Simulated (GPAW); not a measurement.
# Screening of a field by N/Ta(100)

Wanted: the out-of-plane polarisability of N/Ta(100).

Main program and level: GPAW 26.7.0; GPAW, PAW setups; slab in vacuum, relaxation, in the first sound run; inputs show where later runs differ.

Most raw output is cut from this account.

**1. Set-up**

The cell holds 6 atoms: 5 Ta and 1 N. Cell: a = 3.310 Å, b = 3.310 Å, c = 21.194 Å, α = 90.0°, β = 90.0°, γ = 90.0°. Vacuum lies along c.

As a file:

```
Ta N
1.0
     3.31000    0.00000    0.00000
     0.00000    3.31000    0.00000
     0.00000    0.00000   21.19450
Ta N
5 1
Cartesian
  0.0000 0.0000 7.0000
  1.6550 1.6550 8.6550
  0.0000 0.0000 10.3100
  1.6550 1.6550 11.9650
  0.0000 0.0000 13.6200
  1.6550 1.6550 14.1945
```

**2. Relaxing the atoms**

Forces are removed first; all later runs use this geometry. The lowest 2 atoms are held at bulk positions and keep their forces.

run.py reads:

```python
import json
import numpy as np
from ase import Atoms
from ase.constraints import FixAtoms
from ase.optimize import BFGS
from gpaw import GPAW, PW

slab = Atoms(
    ['Ta', 'Ta', 'Ta', 'Ta', 'Ta', 'N'],
    positions=[
        [0.00000, 0.00000, 7.00000],
        [1.65500, 1.65500, 8.65500],
        [0.00000, 0.00000, 10.31000],
        [1.65500, 1.65500, 11.96500],
        [0.00000, 0.00000, 13.62000],
        [1.65500, 1.65500, 14.19450]],
    cell=[[3.31, 0.0, 0.0], [0.0, 3.31, 0.0], [0.0, 0.0, 21.1945]],
    pbc=[True, True, False])

slab.calc = GPAW(mode=PW(500), xc='PBE', kpts={'size': (10, 10, 1), 'gamma': True},
                 occupations={'name': 'fermi-dirac', 'width': 0.1}, nbands='160%',
                 convergence={'density': 1e-05}, maxiter=200,
                 poissonsolver={'dipolelayer': 'xy'},
                 symmetry={'tolerance': 1e-3, 'extra_ids': [1, 1, 0, 0, 0, 0]}, txt='slab.txt')
result = {}
slab.set_constraint(FixAtoms([0, 1]))
path = []
opt = BFGS(slab, maxstep=0.2)
opt.attach(lambda: path.append((slab.get_potential_energy(), slab.positions.tolist(), slab.get_forces().tolist())))
result['relaxed'] = bool(opt.run(fmax=0.03, steps=40))
result['path'] = path
energy = slab.get_potential_energy()
fermi = slab.calc.get_fermi_level()
v = slab.calc.get_electrostatic_potential().mean((0, 1)) - fermi
n = slab.calc.get_pseudo_density().mean((0, 1))
L = slab.cell[2, 2]
z = np.arange(len(v)) * L / len(v)
low, high = slab.positions[:, 2].min(), slab.positions[:, 2].max()
below, above = np.interp([low - 4.8, high + 4.8], z, v)
slopes = [np.interp(x, z, np.gradient(v, z)) for x in (low - 4.8, high + 4.8)]
eps = np.array([[slab.calc.get_eigenvalues(k, s) for k in range(len(slab.calc.get_ibz_k_points()))]
                for s in range(slab.calc.get_number_of_spins())]) - fermi
top, bottom = eps[eps < 0].max(), eps[eps > 0].min()
dipole = slab.get_dipole_moment()[2]
print(f'energy {energy:.4f} eV, Fermi level {fermi:.4f} eV, dipole {dipole:.5f} e A')
print(f'potential 4.8 A off the faces, from the Fermi level: lower {below:.4f} eV, upper {above:.4f} eV')
print(f'slope of the potential there: lower {slopes[0]:.5f}, upper {slopes[1]:.5f} eV/A')
print(f'nearest levels on the mesh: {top:.4f} and {bottom:.4f} eV')
print('magnetic moment', round(slab.get_magnetic_moment(), 3))
result.update(energy=energy, fermi=fermi, dipole=dipole, below=below, above=above, slopes=slopes, edges=[top, bottom],
              z=z.tolist(), v=v.tolist(), n=n.tolist(), positions=slab.positions.tolist(),
              forces=slab.get_forces(apply_constraint=False).tolist(), moments=slab.get_magnetic_moments().tolist())
json.dump(result, open('result.json', 'w'))
```

Started as:

```console
$ OMP_NUM_THREADS=1 OPENBLAS_NUM_THREADS=1 python run.py
```

It took 44 min on 1 thread of Arm Neoverse V1, shared host; peak memory 0.35 GiB.

Relaxation path:

```tsv
step	energy less that of the first step (eV)	largest force (eV/Å)
1	0.0000	2.2157
2	-0.0902	1.5401
3	-0.1837	0.2655
4	-0.1852	0.1416
5	-0.1857	0.0800
6	-0.1860	0.0685
7	-0.1863	0.0603
8	-0.1866	0.0894
9	-0.1872	0.1242
10	-0.1880	0.1301
11	-0.1886	0.1317
12	-0.1894	0.0612
13	-0.1895	0.0327
14	-0.1895	0.0198
```

The atoms that moved most (Å):

```tsv
atom	dx	dy	dz	length
N6	0.000	0.000	-0.137	0.137
Ta5	0.000	0.000	0.073	0.073
Ta4	0.000	0.000	-0.065	0.065
Ta3	0.000	0.000	-0.042	0.042
```

The relaxed structure:

```xyz
6
Lattice="3.3100 0.0000 0.0000 0.0000 3.3100 0.0000 0.0000 0.0000 21.1945" Properties=species:S:1:pos:R:3
Ta    0.0000    0.0000    7.0000
Ta    1.6550    1.6550    8.6550
Ta    0.0000    0.0000   10.2675
Ta    1.6550    1.6550   11.8995
Ta    0.0000    0.0000   13.6929
N     1.6550    1.6550   14.0576
```

Numbers from this step:

```
dipole along the normal                    : 0.02513 e·Å
levels nearest the Fermi level on the mesh : -0.02154, 0.02093 eV from the Fermi level
upper work function                        : 3.539 eV
lower work function                        : 3.962 eV
```

The electrostatic potential energy of an electron (without an applied field's), less the Fermi level, planar mean oscillates, so the rows of the table below give means over windows of 1.61 Å about each position, cut where the curve ends. Its maxima inside the range that stand out by 2 % of the span (Å: eV): 7.9: -6.95, 9.5: -7.48, 11.1: -7.20, 12.8: -5.43. Its minima: 7.0: -17.7, 8.7: -17.2, 10.2: -17.0, 11.9: -17.1, 13.9: -24.4.

The electrostatic potential energy of an electron (without an applied field's), less the Fermi level, planar mean by z; means over each step:

```tsv
z (Å)	electrostatic potential energy of an electron (without an applied field's), less the Fermi level, planar mean (eV)
0.81	3.94
2.42	3.96
4.02	3.84
5.63	0.494
7.24	-12.1
8.85	-12.2
10.46	-12.0
12.07	-11.5
13.68	-16.0
15.29	1.52
16.90	3.52
18.51	3.54
20.12	3.54
```

Table of pseudo valence density, planar mean by z:

```tsv
z (Å)	pseudo valence density, planar mean (e/Å³)
2.5	8.0e-5
3.0	2.3e-4
3.5	6.6e-4
4.0	0.00188
4.5	0.00535
5.0	0.0149
5.5	0.0393
6.0	0.123
6.5	0.480
7.0	1.09
7.5	0.572
8.0	0.473
8.5	1.03
9.0	0.771
9.5	0.439
10.0	0.889
10.5	0.930
11.0	0.435
11.5	0.691
12.0	1.05
12.5	0.464
13.0	0.434
13.5	1.09
14.0	1.16
14.5	0.473
15.0	0.107
15.5	0.0234
16.0	0.00549
16.5	0.00128
17.0	3.1e-4
17.5	7.6e-5
```

The relaxation lowered the energy of the cell by 0.190 eV (energies extrapolated to zero smearing; the optimiser's log prints free energies). The largest force left on a free atom is 0.020 eV/Å.

**3. The slab's potential**

The work function is the vacuum plateau of the electrostatic potential less the Fermi level; a dipole layer lets the two faces have plateaus of their own.

This step: GPAW, PAW setups; slab in vacuum (GPAW 26.7.0).

Changes to run.py since step 2:

```diff
@@ -3,4 +3,2 @@
 from ase import Atoms
-from ase.constraints import FixAtoms
-from ase.optimize import BFGS
 from gpaw import GPAW, PW
@@ -12,6 +10,6 @@
         [1.65500, 1.65500, 8.65500],
-        [0.00000, 0.00000, 10.31000],
-        [1.65500, 1.65500, 11.96500],
-        [0.00000, 0.00000, 13.62000],
-        [1.65500, 1.65500, 14.19450]],
+        [0.00000, 0.00000, 10.26751],
+        [1.65500, 1.65500, 11.89954],
+        [0.00000, 0.00000, 13.69291],
+        [1.65500, 1.65500, 14.05758]],
     cell=[[3.31, 0.0, 0.0], [0.0, 3.31, 0.0], [0.0, 0.0, 21.1945]],
@@ -23,10 +21,4 @@
                  poissonsolver={'dipolelayer': 'xy'},
-                 symmetry={'tolerance': 1e-3, 'extra_ids': [1, 1, 0, 0, 0, 0]}, txt='slab.txt')
+                 symmetry={'tolerance': 1e-3}, txt='slab.txt')
 result = {}
-slab.set_constraint(FixAtoms([0, 1]))
-path = []
-opt = BFGS(slab, maxstep=0.2)
-opt.attach(lambda: path.append((slab.get_potential_energy(), slab.positions.tolist(), slab.get_forces().tolist())))
-result['relaxed'] = bool(opt.run(fmax=0.03, steps=40))
-result['path'] = path
 energy = slab.get_potential_energy()
```

The job ended after 4.7 min (1 thread; peak memory 0.34 GiB).

This step gave:

```yaml
dipole_along_the_normal: 0.02519 e·Å
levels_nearest_the_fermi_level_on_the_mesh: -0.02155, 0.02091 eV from the Fermi level
```

The electrostatic potential energy of an electron (without an applied field's), less the Fermi level, planar mean oscillates, so the rows of the table below give means over windows of 1.61 Å about each position, cut where the curve ends. Its maxima inside the range that stand out by 2 % of the span (Å: eV): 7.9: -6.95, 9.5: -7.48, 11.1: -7.20, 12.8: -5.43. Its minima: 7.0: -17.7, 8.7: -17.2, 10.2: -17.0, 11.9: -17.1, 13.9: -24.4.

Table of electrostatic potential energy of an electron (without an applied field's), less the Fermi level, planar mean by z; means over each step:

(Unchanged from step 2.)

The pseudo valence density, planar mean oscillates, so the rows of the table below give means over windows of 1 Å about each position, cut where the curve ends. Its maxima inside the range that stand out by 2 % of the span (Å: e/Å³): 7.0: 1.10, 8.7: 1.11, 10.2: 1.12, 11.9: 1.11, 13.8: 1.36. Its minima: 7.8: 0.420, 9.5: 0.428, 11.2: 0.423, 12.9: 0.373.

Table of pseudo valence density, planar mean by z; means over each step:

z (Å), pseudo valence density, planar mean (e/Å³) and a bar:
```
        2       0.00 
        3       0.00 
        4       0.00 
        5       0.02 #
        6       0.17 #####
        7       0.83 ########################
        8       0.59 #################
        9       0.77 #######################
       10       0.81 ########################
       11       0.58 #################
       12       0.86 #########################
       13       0.56 ################
       14       1.03 ##############################
       15       0.16 #####
       16       0.01 
       17       0.00 
       18       0.00
```

Force by atom:

```tsv
atom	x (eV/Å)	y (eV/Å)	z (eV/Å)	size
Ta1	0.00	0.00	1.32	1.32
Ta2	0.00	0.00	-1.35	1.35
Ta3	0.00	0.00	-0.02	0.02
Ta4	0.00	0.00	0.01	0.01
Ta5	0.00	0.00	0.00	0.00
N6	0.00	0.00	0.01	0.01
```

The potential is flat to 0.004 eV/Å where it is read, so the vacuum is wide enough.

**4. Field on**

A uniform field along the normal polarises the slab; the atoms stay fixed, so this is the electronic response alone.

Changes to run.py since step 3:

```diff
@@ -4,2 +4,3 @@
 from gpaw import GPAW, PW
+from gpaw.external import ConstantElectricField
 
@@ -21,2 +22,3 @@
                  poissonsolver={'dipolelayer': 'xy'},
+                 external=ConstantElectricField(-0.2, [0, 0, 1]),
                  symmetry={'tolerance': 1e-3}, txt='slab.txt')
```

Wall time 11 min (1 thread); peak memory 0.6 GiB.

Numbers from this step:

* dipole along the normal: -0.1005 e·Å
* levels nearest the Fermi level on the mesh: -0.02234, 0.01711 eV from the Fermi level
* potential below the slab, the applied field's own ramp left out: 2.793 eV from the Fermi level
* potential above the slab, the applied field's own ramp left out: 4.454 eV from the Fermi level

The electrostatic potential energy of an electron (without an applied field's), less the Fermi level, planar mean oscillates, so the rows of the table below give means over windows of 1.61 Å about each position, cut where the curve ends. Its maxima inside the range that stand out by 2 % of the span (Å: eV): 7.9: -7.5, 9.5: -7.70, 11.1: -7.11, 12.8: -5.00, 18.9: 4.45. Its minima: 7.0: -18.4, 8.7: -17.6, 10.2: -17.1, 11.9: -16.8, 13.9: -23.7.

The electrostatic potential energy of an electron (without an applied field's), less the Fermi level, planar mean by z; means over each step:

```tsv
z (Å)	electrostatic potential energy of an electron (without an applied field's), less the Fermi level, planar mean (eV)
0.81	2.89
2.42	2.79
4.02	2.69
5.63	-0.505
7.24	-12.7
8.85	-12.5
10.46	-12.0
12.07	-11.2
13.68	-15.3
15.29	2.37
16.90	4.43
18.51	4.45
20.12	4.44
```

Force by atom:

```tsv
atom	x (eV/Å)	y (eV/Å)	z (eV/Å)	size
Ta1	0.00	0.00	1.33	1.33
Ta2	0.00	0.00	-1.36	1.36
Ta3	0.00	0.00	-0.02	0.02
Ta4	0.00	0.00	0.00	0.00
Ta5	0.00	0.00	-0.04	0.04
N6	0.00	0.00	0.05	0.05
```

The dipole is now -0.100 e Å, against 0.025 in the run without a field.

**5. In a field**

Changes to run.py since step 4:

```diff
@@ -22,3 +22,3 @@
                  poissonsolver={'dipolelayer': 'xy'},
-                 external=ConstantElectricField(-0.2, [0, 0, 1]),
+                 external=ConstantElectricField(-0.1, [0, 0, 1]),
                  symmetry={'tolerance': 1e-3}, txt='slab.txt')
```

The job ended after 9.5 min (1 thread; peak memory 0.6 GiB).

This step gave:

| Item | Value |
| --- | --- |
| dipole along the normal | -0.03736 e·Å |
| levels nearest the Fermi level on the mesh | -0.02198, 0.01879 eV from the Fermi level |
| potential below the slab, the applied field's own ramp left out | 3.376 eV from the Fermi level |
| potential above the slab, the applied field's own ramp left out | 3.996 eV from the Fermi level |

Table of electrostatic potential energy of an electron (without an applied field's), less the Fermi level, planar mean by z:

```tsv
z (Å)	electrostatic potential energy of an electron (without an applied field's), less the Fermi level, planar mean (eV)
0.0	3.69
0.5	3.38
1.0	3.38
1.5	3.38
2.0	3.38
2.5	3.38
3.0	3.37
3.5	3.35
4.0	3.31
4.5	3.18
5.0	2.79
5.5	1.70
6.0	-1.33
6.5	-9.52
7.0	-18.0
7.5	-10.7
8.0	-8.07
8.5	-16.4
9.0	-13.4
9.5	-7.69
10.0	-14.5
10.5	-15.0
11.0	-7.39
11.5	-12.0
12.0	-16.4
12.5	-7.40
13.0	-6.83
13.5	-18.3
14.0	-23.5
14.5	-5.52
15.0	1.83
15.5	3.49
16.0	3.87
16.5	3.97
17.0	3.99
17.5	3.99
18.0	4.00
18.5	4.00
19.0	4.00
19.5	4.00
20.0	4.00
20.5	4.00
21.0	3.86
```

Force by atom:

```tsv
atom	x (eV/Å)	y (eV/Å)	z (eV/Å)	size
Ta1	0.00	0.00	1.32	1.32
Ta2	0.00	0.00	-1.35	1.35
Ta3	0.00	0.00	-0.02	0.02
Ta4	0.00	0.00	0.01	0.01
Ta5	0.00	0.00	-0.02	0.02
N6	0.00	0.00	0.03	0.03
```

The dipole is now -0.0374 e Å, against 0.025 in the run without a field.

**6. In a field**

Changes to run.py since step 5:

```diff
@@ -22,3 +22,3 @@
                  poissonsolver={'dipolelayer': 'xy'},
-                 external=ConstantElectricField(-0.1, [0, 0, 1]),
+                 external=ConstantElectricField(-0.05, [0, 0, 1]),
                  symmetry={'tolerance': 1e-3}, txt='slab.txt')
```

It took 10 min on 1 thread; peak memory 0.6 GiB.

The electrostatic potential energy of an electron (without an applied field's), less the Fermi level, planar mean oscillates, so the rows of the table below give means over windows of 1.61 Å about each position, cut where the curve ends. Its maxima inside the range that stand out by 2 % of the span (Å: eV): 7.9: -7.09, 9.5: -7.53, 11.1: -7.18, 12.8: -5.32. Its minima: 7.0: -17.9, 8.7: -17.3, 10.2: -17.0, 11.9: -17.0, 13.9: -24.2.

Electrostatic potential energy of an electron (without an applied field's), less the Fermi level, planar mean against z; means over each step:

```tsv
z (Å)	electrostatic potential energy of an electron (without an applied field's), less the Fermi level, planar mean (eV)
0.81	3.68
2.42	3.67
4.02	3.55
5.63	0.245
7.24	-12.2
8.85	-12.2
10.46	-12.0
12.07	-11.5
13.68	-15.8
15.29	1.73
16.90	3.75
18.51	3.77
20.12	3.77
```

**7. Field on**

Changes to run.py since step 6:

```diff
@@ -22,3 +22,3 @@
                  poissonsolver={'dipolelayer': 'xy'},
-                 external=ConstantElectricField(-0.05, [0, 0, 1]),
+                 external=ConstantElectricField(0.05, [0, 0, 1]),
                  symmetry={'tolerance': 1e-3}, txt='slab.txt')
```

The job ended after 10 min (1 thread; peak memory 0.6 GiB).

Electrostatic potential energy of an electron (without an applied field's), less the Fermi level, planar mean against z:

```tsv
z (Å)	electrostatic potential energy of an electron (without an applied field's), less the Fermi level, planar mean (eV)
0.0	3.79
0.5	4.26
1.0	4.26
1.5	4.26
2.0	4.26
2.5	4.25
3.0	4.25
3.5	4.23
4.0	4.18
4.5	4.03
5.0	3.62
5.5	2.48
6.0	-0.626
6.5	-8.90
7.0	-17.5
7.5	-10.3
8.0	-7.68
8.5	-16.1
9.0	-13.1
9.5	-7.53
10.0	-14.4
10.5	-15.0
11.0	-7.45
11.5	-12.2
12.0	-16.6
12.5	-7.68
13.0	-7.19
13.5	-18.7
14.0	-24.0
14.5	-6.09
15.0	1.20
15.5	2.83
16.0	3.20
16.5	3.28
17.0	3.30
17.5	3.31
18.0	3.31
18.5	3.31
19.0	3.31
19.5	3.31
20.0	3.31
20.5	3.31
21.0	3.52
```

**8. Field on**

Changes to run.py since step 7:

```diff
@@ -22,3 +22,3 @@
                  poissonsolver={'dipolelayer': 'xy'},
-                 external=ConstantElectricField(0.05, [0, 0, 1]),
+                 external=ConstantElectricField(0.1, [0, 0, 1]),
                  symmetry={'tolerance': 1e-3}, txt='slab.txt')
```

The job ended after 11 min (1 thread; peak memory 0.6 GiB).

Table of electrostatic potential energy of an electron (without an applied field's), less the Fermi level, planar mean by z:

```tsv
z (Å)	electrostatic potential energy of an electron (without an applied field's), less the Fermi level, planar mean (eV)
0.0	3.82
0.5	4.55
1.0	4.55
1.5	4.55
2.0	4.55
2.5	4.55
3.0	4.54
3.5	4.52
4.0	4.47
4.5	4.32
5.0	3.89
5.5	2.74
6.0	-0.391
6.5	-8.70
7.0	-17.3
7.5	-10.1
8.0	-7.55
8.5	-16.0
9.0	-13.1
9.5	-7.47
10.0	-14.4
10.5	-14.9
11.0	-7.47
11.5	-12.2
12.0	-16.7
12.5	-7.78
13.0	-7.31
13.5	-18.8
14.0	-24.1
14.5	-6.28
15.0	0.989
15.5	2.61
16.0	2.97
16.5	3.06
17.0	3.08
17.5	3.08
18.0	3.08
18.5	3.08
19.0	3.08
19.5	3.08
20.0	3.08
20.5	3.08
21.0	3.41
```

The dipole is now 0.0890 e Å, against 0.025 in the run without a field.

**9. Field on**

Changes to run.py since step 8:

```diff
@@ -22,3 +22,3 @@
                  poissonsolver={'dipolelayer': 'xy'},
-                 external=ConstantElectricField(0.1, [0, 0, 1]),
+                 external=ConstantElectricField(0.2, [0, 0, 1]),
                  symmetry={'tolerance': 1e-3}, txt='slab.txt')
```

The job ended after 11 min (1 thread; peak memory 0.6 GiB).

(Continued in part 2 of 2.)

[Logs are printed without paths, hosts, clocks, repeated set-up lines and the standing remarks that a program may print on its own settings, such as how far it seeks lower states.]

[Hosts, paths, dates, database ids (printed as entryN), source tags and the programs' standing remarks are cut or masked in the printed files.]
